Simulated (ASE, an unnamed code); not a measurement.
**Convergence of a linear-scaling basis for wurtzite SiC, size series (784 atoms)**

Aim: test how closely localised support functions follow the reference on wurtzite SiC, size series (784 atoms), and at what cost. A setting counts as converged where the r.m.s. difference of forces stays under 1 % of the r.m.s. force.

Method: Kohn-Sham DFT, PBE, PAW (set soft_2), plane waves, in the unnamed code.

## (1) The structure

The cell holds 784 atoms: 392 Si and 392 C. Cell: a = 21.532 Å, b = 21.532 Å, c = 20.192 Å, α = 90.0°, β = 90.0°, γ = 120.0°. It derives from SiC (wurtzite), repeated 7×7×4. Wurtzite SiC (a = 3.076 Å, c = 5.048 Å), 7 x 7 x 4 conventional cells; every coordinate displaced by a Gaussian of 0.08 Å.

Limits known from the start: Only the Γ point is sampled, in a cell whose shortest periodic width is 19 Å.

## (2) Plane-wave single point

This run is the reference for what follows, at a cutoff of 420 eV.

input.yaml reads:

```yaml
crystal:
  lattice:
    - [21.532, 0.0, 0.0]
    - [-10.766, 18.64726, 0.0]
    - [0.0, 0.0, 20.192]
  atoms:
    - { symbol: Si, position: [0.00514, 0.0018, 0.00102] }
    - { symbol: C, position: [0.04499, 0.09778, 0.03244] }
    - { symbol: Si, position: [0.04681, 0.0976, 0.12701] }
    - { symbol: C, position: [0.00286, 0.00391, 0.15378] }
    - { symbol: Si, position: [0.00057, 0.00246, 0.24617] }
    - { symbol: C, position: [0.05228, 0.09823, 0.28014] }
    - { symbol: Si, position: [0.05498, 0.10624, 0.37577] }
    - { symbol: C, position: [0.00096, 0.00204, 0.40713] }
    - { symbol: Si, position: [0.00767, 0.00192, 0.50515] }
    - { symbol: C, position: [0.05301, 0.09015, 0.53231] }
    - { symbol: Si, position: [0.04727, 0.09167, 0.62669] }
    - { symbol: C, position: [0.00052, 0.99888, 0.65908] }
    - { symbol: Si, position: [0.0014, 0.00658, 0.75316] }
    - { symbol: C, position: [0.04322, 0.09591, 0.77901] }
    - { symbol: Si, position: [0.04105, 0.09259, 0.87992] }
    - { symbol: C, position: [0.00323, 0.00607, 0.91066] }
    - { symbol: Si, position: [0.99743, 0.14939, 4.0e-05] }
    - { symbol: C, position: [0.0327, 0.22911, 0.03116] }
    - { symbol: Si, position: [0.04517, 0.23751, 0.13379] }
    - { symbol: C, position: [0.99773, 0.14374, 0.15358] }
    - { symbol: Si, position: [0.00614, 0.15044, 0.24691] }
    - { symbol: C, position: [0.04412, 0.22688, 0.28667] }
    - { symbol: Si, position: [0.04231, 0.23748, 0.36877] }
    - { symbol: C, position: [0.99536, 0.14515, 0.40979] }
    - { symbol: Si, position: [0.00063, 0.14472, 0.49461] }
    - { symbol: C, position: [0.05526, 0.23407, 0.5305] }
    - { symbol: Si, position: [0.03814, 0.23293, 0.62961] }
    - { symbol: C, position: [0.00153, 0.14949, 0.66106] }
    - { symbol: Si, position: [0.99019, 0.13835, 0.75058] }
    - { symbol: C, position: [0.052, 0.24439, 0.78755] }
    - { symbol: Si, position: [0.05458, 0.24773, 0.88246] }
    - { symbol: C, position: [0.0067, 0.14543, 0.90825] }
    [... 746 atom lines left out ...]
    - { symbol: Si, position: [0.90512, 0.95305, 0.62203] }
    - { symbol: C, position: [0.86024, 0.85805, 0.6587] }
    - { symbol: Si, position: [0.8536, 0.8572, 0.73904] }
    - { symbol: C, position: [0.90659, 0.95009, 0.781] }
    - { symbol: Si, position: [0.91162, 0.9568, 0.87871] }
    - { symbol: C, position: [0.86003, 0.85794, 0.9143] }
kpoints:
  mp_grid: { grid: [1, 1, 1] }
hamiltonian:
  xc: pbe
scf:
  occupations: { method: fixed }
output:
  forces: true
  stress: true
  populations: true
  dos:
    method: { smearing: { sigma: 0.08 } }
    de: 0.1
    projected: { site_lists: { C: [C], Si: [Si] } }
  eigenvalues: true
```

Started as:

```
dft run input.yaml --threads 32 --pin off --max-ram 143360MiB --backend cuda --events-out ev --progress --plain --runs-dir out
```

Numbers of over 12 decimals in the logs are rounded to 6 here.

What it wrote:

```text
Engine: dft, aarch64-unknown-linux-gnu
Pseudopotentials: kind: paw
Pseudopotential: Si, paw, valence charge 4, recommended cutoff 420 eV (normal), Si.paw
Pseudopotential: C, paw, valence charge 4, recommended cutoff 420 eV (normal), C.paw
[... 5 lines on functional and potentials left out ...]
device memory: the entry about to start is reckoned to put 47.1 GiB on a device that reports 182.5 GiB free
GPU FFT provider: cuFFT
GPU libraries: cuBLAS 13.8.1, cuFFT 12.4.0, cuSOLVER 12.3.2
GPU matrix products: emulated (plane waves: as basis.precision tells), large ones in fixed point in workspaces of 1.00 GiB
Crystal: 784 atoms, lattice volume = 8107.347 Å³
Basis set: ecut = 420 eV, 158407 PW (Γ), exchange–correlation on 288×288×270 points (8 copies of the dense FFT grid, shifted against one another)
Bands: 2352, of which v1, the nominal top of the filled ones, is band 1568 counted from 1 (1567 counted from 0)
Symmetry: 1 space group operations
Space group: P1 (ITA 1), of the structure as read, at distance tolerance 2.0e-4 Å
k-points: 1
[... 5 lines on functional and potentials left out ...]
Initial density: superposition of atomic densities (neutral atoms: chi_scale 0, normalization atom), corrected by the library's trained network
Initial wavefunctions: pseudopotential atomic-orbital guess
GPU buffer pool allocated for 2799360 grid points (all kernels)
GPU transforms: local potential and band sums: pruned to the plane-wave sphere, on 144×144×135
GPU projectors: on the FFT box's points about the atoms, with room for 4727520 of them (16 bands a pass); a geometry past the room, sums that fail their trial, or a want of GPU memory keeps the tables, and a block in half precision can take them where they are the faster
Functional: x = pbe(κ = 0.804, μ = 0.219515), c = pbe(β = 0.066725)
SCF iter   1: F=—  HF=-347576.997234 eV  |F-HF|=—  |Δ(HF+E_count)|=         —  Δρ=3.18e-3  dr2=2.27e0  ethr=1.77e-3  ⟨swp⟩=5.0  Hψ=8657  notcnv=0  defer=781
preconditioner: auto → Resta (q_TF=auto, 2.329 Å⁻¹)  ε∞=4.9  [insulator: Δε(μ)=1.673 eV  Ē_g=11.731 eV  n_scr=1700 (ndim 8)  ℏωp=23.1 eV  f_vac=0.000  ε∞_Penn≈4.9]
SCF iter   2: F=—  HF=-347576.669335 eV  |F-HF|=—  |Δ(HF+E_count)|=   3.28e-1  Δρ=1.65e-3  dr2=2.96e-1  ethr=7.23e-5  ⟨swp⟩=3.0  Hψ=3550  notcnv=0  defer=782
SCF iter   3: F=—  HF=-347576.640853 eV  |F-HF|=—  |Δ(HF+E_count)|=   2.85e-2  Δρ=5.53e-4  dr2=2.23e-2  ethr=9.44e-6  ⟨swp⟩=4.0  Hψ=3144  notcnv=0  defer=782
SCF iter   4: F=—  HF=-347576.650789 eV  |F-HF|=—  |Δ(HF+E_count)|=   9.94e-3  Δρ=1.56e-4  dr2=2.06e-3  ethr=7.13e-7  ⟨swp⟩=2.0  Hψ=2749  notcnv=0  defer=782
SCF iter   5: F=—  HF=-347576.650853 eV  |F-HF|=—  |Δ(HF+E_count)|=   6.44e-5  Δρ=3.83e-5  dr2=9.39e-5  ethr=6.57e-8  ⟨swp⟩=2.0  Hψ=3140  notcnv=0  defer=782
SCF iter   6: F=—  HF=-347576.645774 eV  |F-HF|=—  |Δ(HF+E_count)|=   5.08e-3  Δρ=1.40e-5  dr2=1.92e-5  ethr=2.99e-9  ⟨swp⟩=2.0  Hψ=3920  notcnv=0  defer=781
SCF iter   7: F=—  HF=-347576.645775 eV  |F-HF|=—  |Δ(HF+E_count)|=   1.38e-6  Δρ=4.04e-6  dr2=1.30e-6  ethr=6.11e-10  ⟨swp⟩=2.0  Hψ=3028  notcnv=0  defer=781
SCF iter   8: F=—  HF=-347576.645776 eV  |F-HF|=—  |Δ(HF+E_count)|=   5.91e-7  Δρ=9.93e-7  dr2=1.01e-7  ethr=4.15e-11  ⟨swp⟩=2.0  Hψ=3051  notcnv=0  defer=781
SCF iter   9: F=-347576.645776 eV  HF=-347576.645776 eV  |F-HF|=4.07e-9  |Δ(HF+E_count)|=   2.55e-8  Δρ=3.77e-7  dr2=1.41e-8  ethr=3.19e-12  ⟨swp⟩=15.0  Hψ=14361  notcnv=0
SCF 1 converged in 9 iterations: F = -347576.645776 eV  dr2 = 1.41e-8
  greatest PAW one-centre occupation: 0.696 electrons in one spin orbital (limit 2), on the C atom at site 237 (counted from 0), in its partial waves of l = 0
SCF converged after 9 iterations
Free energy (F): -347576.645776 eV
Harris-Foulkes:  -347576.645776 eV  (|F-HF|=4.07e-9)
Internal energy: -347576.645776 eV  (E = F + TS)
E sigma→0 (E₀):  -347576.645776 eV
Fermi energy:    10.114083 eV
--- Per-component energies (eV) ---
  E_band       = 11184.503194
  E_kinetic    = 53440.658392
  E_local      = -42529.499777  (includes V_loc(G=0)·N_el)
  E_nonlocal   = 20496.056915
  E_hartree    = 13178.026095
  E_xc         = -41425.141299
  E_vxc        = -42954.174600  (∫ρ·V_xc dr)
  E_paw        = -239953.774668  (= ΣΔE_a)
  E_vpaw       = -3624.598422  (= ΣTr[D̂ρ^β])
  E_aug_tail   = 0.005386  (compensation charges beyond the density's cutoff)
  E_ewald      = -110782.976821
  E_smearing   = -0.000000  (= −TS)
  E_closure    = -0.000000  (closes the sum)
  Σ components = -347576.645776   (vs F -347576.645776, Δ=0.00e0)
--- Forces (eV/Å), atoms counted from 1 ---
[... 784 lines of forces left out ...]
  max |Σ_I F_I| component: 3.23e-5 eV/Å
--- Stress (GPa, compression-positive) ---
        8.297127       0.016644      -0.050454
        0.016644       9.284086       0.321854
       -0.050454       0.321854       9.668692
  P = ⅓ Tr σ = 9.0833 GPa (90.833 kbar)
--- Band table (eV) ---
[... left out ...]
--- Löwdin populations: 784 sites ---
  site symbol       q [e]
[... 784 lines, one an atom, left out ...]
  spilling = 0.010424 (of n_electrons = 3136.000000)
```

The job ended after 12 s (1 × NVIDIA GB200 with 32 threads of Arm Neoverse V2, shared host; peak memory 5.6 GiB; 42 s of CPU time).

That memory is the host's; the program planned up to 47.1 GiB on the GPU. Forces of this run were stored rounded, and per-atom blocks of the log weren't kept.

The run gave:

| Item | Value |
| --- | --- |
| free energy | -347576.6458 eV |
| free energy per atom | -443.3376 eV/atom |
| SCF cycles | 9 |
| pressure | 9.083 GPa |
| r.m.s. force component | 2.487 eV/Å |
| longest force | 24.08 eV/Å |
| Fermi energy | 10.11 eV |
| gap (highest filled to lowest empty level) | 1.454 eV |
| spilling of the projection | 0.01042 |

The r.m.s. force component of 2.5 eV/Å sets the scale for the differences below.

## (3) Support functions medium

The cell is solved in localised support functions. The level medium gives here a grid of 96×96×90 points and a radius of 3.44 Å.

This step: Kohn-Sham DFT, PBE, PAW (set soft_2), localised support functions (medium) (unnamed code).

input.yaml, the sections that differ from step 2:

```yaml
scf:
  occupations: { method: fixed }
  eigensolver: { kind: { support_functions: { accuracy: medium } } }
  max_iter: 150
output:
  forces: true
  eigenvalues: true
# crystal, kpoints, hamiltonian: as in step 2
```

What it wrote:

```text
Warning: scf.eigensolver.kind.support_functions: disabling space-group detection — the functions' gradient is summed over unrotated k-points, so no spatial operation reduces the k-mesh or symmetrises the density; time reversal is kept, so that k and −k are solved as one point where they differ and the mesh holds both, and exact exchange and, on two spinor components, a DFT+U term hold to it where the run has them: [...]
settings of this run that can trade accuracy for cost: scf.eigensolver.kind.support_functions [...]
[...]
GPU FFT provider: cuFFT
GPU libraries: cuBLAS 13.8.1, cuFFT 12.4.0, cuSOLVER 12.3.2
[...]
Crystal: 784 atoms, lattice volume = 8107.347 Å³
Basis set: ecut = 420 eV, 158407 PW (Γ), exchange–correlation on 288×288×270 points (8 copies of the dense FFT grid, shifted against one another)
Bands: 1882, of which v1, the nominal top of the filled ones, is band 1568 counted from 1 (1567 counted from 0)
Symmetry: 1 space group operations
k-points: 1
[...]
GPU buffer pool allocated for 2799360 grid points (all kernels)
Eigensolver: Support functions (medium, 96×96×90 points, laid for a spacing of at most 0.228497 Å, radius 3.441737 Å, 2 species' potentials softened for the grid, 2 wholly corrected for its errors in the mean over positions, 2 with the egg-box correction, energy correction by stochastic trace)
[...]
SCF iter   1: F=—  HF=-347905.531580 eV  |F-HF|=—  |Δ(HF+E_count)|=         —  Δρ=1.44e-1  dr2=2.10e3  ethr=1.00e-1
[...]
SCF iter   9: F=—  HF=-347577.721364 eV  |F-HF|=—  |Δ(HF+E_count)|=   2.94e-2  Δρ=8.97e-6  dr2=8.18e-6  ethr=2.78e-9  κ⁻¹=7.6e-8(r=7)
SCF iter  10: F=-347577.721364 eV  HF=-347577.721365 eV  |F-HF|=1.81e-7  |Δ(HF+E_count)|=   8.85e-8  Δρ=2.69e-6  dr2=8.12e-7  ethr=2.61e-10
SCF 1 converged in 10 iterations: F = -347578.025438 eV  dr2 = 8.12e-7
[...]
SCF converged after 10 iterations
Stability not checked: this state was not tested for a lower state beside it, because the mixer in use, unlike msr1, does not test its closes by its own steps (another_mixer; see scf.mixing.algorithm and scf.lower_state_search)
Free energy (F): -347578.025438 eV
[...]
Internal energy: -347578.025438 eV  (E = F + TS)
E sigma→0 (E₀):  -347578.025438 eV
Fermi energy:    10.114104 eV
[...]
Σ components = -347578.025438   (vs F -347578.025438, Δ=0.00e0)
--- Forces (eV/Å), atoms counted from 1 ---
[... 784 lines of forces left out ...]
  max |Σ_I F_I| component: 8.10e-2 eV/Å
--- Band table (eV) ---
[... left out ...]
```

Run time: 8.1 s. Hardware: 1 × NVIDIA GB200 with 32 threads; peak memory 2.3 GiB.

That memory is the host's; the program planned up to 12.8 GiB on the GPU.

The program notes that the band table was not solved further than the SCF left it and it switched symmetry off.

Keys that differ from the reference: support_functions.accuracy = "medium" and scf.max_iter = 150.

Forces differ from the reference by 0.58 meV/Å r.m.s., 0.023 % of their size, well within a tolerance of 1 %; the energy by -1.8 meV/atom.

## (4) Truncated density matrix

Cutting the density matrix at a range is meant to remove the step that grows fastest with size; it needs a cell with a gap.

This step: Kohn-Sham DFT, PBE, PAW (set soft_2), localised support functions (medium), truncated density matrix (unnamed code).

input.yaml, the sections that differ from step 3:

```yaml
scf:
  occupations: { method: fixed }
  eigensolver:
    kind:
      support_functions: { accuracy: medium, density_matrix: { truncated: {} } }
  max_iter: 150
output:
  forces: true
# crystal, kpoints, hamiltonian: as in step 3
```

What it wrote:

```text
[...]
GPU FFT provider: cuFFT
GPU libraries: cuBLAS 13.8.1, cuFFT 12.4.0, cuSOLVER 12.3.2
[...]
Crystal: 784 atoms, lattice volume = 8107.347 Å³
Basis set: ecut = 420 eV, 158407 PW (Γ), exchange–correlation on 288×288×270 points (8 copies of the dense FFT grid, shifted against one another)
Bands: 1620, of which v1, the nominal top of the filled ones, is band 1568 counted from 1 (1567 counted from 0)
Symmetry: 1 space group operations
k-points: 1
[...]
GPU buffer pool allocated for 2799360 grid points (all kernels)
[...]
SCF iter   1: F=—  HF=-347906.287498 eV  |F-HF|=—  |Δ(HF+E_count)|=         —  Δρ=1.44e-1  dr2=2.10e3  ethr=1.00e-1
[...]
SCF iter  10: F=-347577.784489 eV  HF=-347577.784490 eV  |F-HF|=9.63e-7  |Δ(HF+E_count)|=   2.03e-2  Δρ=6.26e-6  dr2=3.06e-6  ethr=5.52e-10
WARN: states of the grid below an occupied one that the support functions miss were sought only among those that the levels near the highest filled one couple to: one that couples little to each, as a local one in a large cell, is not found (with such a state the run ended in a higher one, [...]
SCF 1 converged in 10 iterations: F = -347578.025586 eV  dr2 = 3.06e-6
[...]
SCF converged after 10 iterations
[...]
Free energy (F): -347578.025586 eV
[...]
Internal energy: -347578.025586 eV  (E = F + TS)
E sigma→0 (E₀):  -347578.025586 eV
Fermi energy:    10.114120 eV
[...]
--- Forces (eV/Å), atoms counted from 1 ---
[... 784 lines of forces left out ...]
  max |Σ_I F_I| component: 5.08e-2 eV/Å
```

Run time: 7.3 s. Hardware: 1 × NVIDIA GB200 with 32 threads; peak memory 2.1 GiB; 23 s of CPU time.

That memory is the host's; the program planned up to 14.4 GiB on the GPU.

The program notes that the search for missed states was only partial.

Keys that differ from the reference: support_functions.accuracy = "medium", support_functions.density_matrix.truncated = {} and scf.max_iter = 150.

Forces differ from the reference by 0.57 meV/Å r.m.s., 0.023 % of their size, well within a tolerance of 1 %; the energy by -1.8 meV/atom.

## (5) All settings compared

Differences are against the plane-wave reference (Kohn-Sham DFT, PBE, PAW (set soft_2), plane waves), whose r.m.s. force component is 2.49 eV/Å. Energies are set beside the reference only for runs with its functional, potentials and electron count. Times are for 1 × NVIDIA GB200 with 32 threads of Arm Neoverse V2, shared host. The reference's time includes the DOS and the stress, which some other runs skip.

| run | Δ force, r.m.s. (meV/Å) | share of r.m.s. force (%) | Δ energy (meV/atom) | Δ gap (eV) | cycles | time | host memory (GiB) | planned on the GPU (GiB) |
| --- | --- | --- | --- | --- | --- | --- | --- | --- |
| reference | - | - | - | - | 9 | 12 s | 5.6 | 47 |
| support functions medium | 0.582 | 0.0234 | -1.76 | -4.0e-4 | 10 | 8.1 s | 2.3 | 13 |
| truncated density matrix | 0.569 | 0.0229 | -1.76 | - | 10 | 7.3 s | 2.1 | 14 |

## (6) What the reference run shows

With the settings judged, the reference run is read for its physics.

Length of the force by element:

| element | coordination | atoms | mean length of the force (eV/Å) | spread | least | most |
| --- | --- | --- | --- | --- | --- | --- |
| C | all | 392 | 3.66 | 2.16 | 0.443 | 20.4 |
| Si | all | 392 | 3.79 | 2.16 | 0.557 | 24.1 |

Löwdin charges by element (they lack the spilled electrons, 0.042 e an atom on average):

| element | coordination | atoms | mean charge (e) | spread | least | most |
| --- | --- | --- | --- | --- | --- | --- |
| C | all | 392 | -0.993 | 0.0368 | -1.16 | -0.917 |
| Si | all | 392 | 1.08 | 0.0432 | 0.931 | 1.21 |

(Continued in part 2 of 2.)

[Logs are printed without paths, hosts, clocks, repeated set-up lines and the standing remarks that a program may print on its own settings, such as how far it seeks lower states.]

[Hosts, paths, dates, database ids (printed as entryN), source tags and the programs' standing remarks are cut or masked in the printed files.]
